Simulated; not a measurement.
# YN (model cell, started as CsCl type), mode at Γ of 213.6i cm⁻¹, pattern of space group no. 99: energy from the parent against largest atomic shift, fitted and tested on a withheld row

System: YN (model cell, started as CsCl type), mode at Γ of 213.6i cm⁻¹, pattern of space group no. 99, 1 Y and 1 N in the cell. Cell as run: a = 2.932, b = 2.932, c = 2.932 Å, angles 90.0, 90.0, 90.0°, 2 atoms. From the study “YN (model cell, started as CsCl type): a soft mode frozen in”.

Method: DFT LDA, scalar-relativistic, plane waves, PAW. Settings shared by all rows: cutoff 420 eV, 12×12×12 k-mesh, Methfessel-Paxton occupations, smearing width 0.15 eV. Each path keeps the symmetry of its pattern, so a lower phase may lie along a pattern not tried. The starting cell was built on a prototype and not taken from a measurement, so the phase need not exist.

Computed values, one withheld:

| largest atomic shift (Å) | energy from the parent (meV/atom) |
| --- | --- |
| 0 | 0.00 |
| 0.04 | -1.04 |
| 0.08 | ? |
| 0.14 | -9.86 |
| 0.22 | -16.14 |
| 0.32 | -10.25 |
| 0.45 | 35.62 |

Q: Choose a law, fit it, and give the withheld energy from the parent (largest atomic shift = 0.08 Å).

**Law.** Measured from the parent, where it is zero, the energy is expanded in even powers of the amplitude, as for a mode whose two signs are alike. In symbols, E = c2 u² + c4 u⁴ + c6 u⁶, with energy from the parent in meV/atom.

**Fit.** Least squares on 5 rows gives c2 = -603.942, c4 = 6023.99 and c6 = -10730.9.

| largest atomic shift (Å) | computed | fit | computed − fit |
| --- | --- | --- | --- |
| 0.04 | -1.04 | -0.951 | -0.089 |
| 0.14 | -9.86 | -9.604 | -0.256 |
| 0.22 | -16.14 | -16.336 | 0.196 |
| 0.32 | -10.25 | -10.200 | -0.050 |
| 0.45 | 35.62 | 35.616 | 0.004 |

The quadratic term is negative, so the parent is unstable along this mode; the fit's minimum lies at u = 0.244 Å, 16.9 meV/atom down.

**Prediction.** At largest atomic shift = 0.08 Å the law predicts -3.621 meV/atom. The computed value is -3.78 meV/atom, 0.159 below the prediction. The row lies between fitted rows, so this is an interpolation. The miss is about equal to the rms residual of the fit, 0.151.

Measured cost of this study's runs, whether or not they are used above (LDA, YN, cutoff 420 eV), all on 4 threads of Intel Xeon Platinum 8259CL at 2.50GHz (Skylake/Cascade Lake), shared host:

| run | atoms | k-mesh | q-mesh | runs | wall time |
| --- | --- | --- | --- | --- | --- |
| SCF | 2 | 6×6×6 | – | 1 | 0.37 s |
| cell relaxation | 2 | 8×8×8 | – | 1 | 2.3 s |
| cell relaxation | 2 | 12×12×12 | – | 2 | 1.4 to 2.2 s each |
| DFPT phonons | 2 | 12×12×12 | – | 1 | 4.3 s |
| DFPT phonons | 2 | 12×12×12 | 4×4×4 | 1 | 1.7 min |
| SCF | 4 | 12×10×10 | – | 8 | 1.9 s each |
| cell relaxation | 4 | 12×10×10 | – | 1 | 24 s |
| cell relaxation | 4 | 10×10×12 | – | 1 | 12 s |
| DFPT phonons | 4 | 10×10×12 | – | 1 | 32 s |
| SCF | 2 | 12×12×12 | – | 7 | 0.6 to 1.4 s each |

[Hosts, paths, dates, database ids (printed as entryN), source tags and the programs' standing remarks are cut or masked in the printed files.]
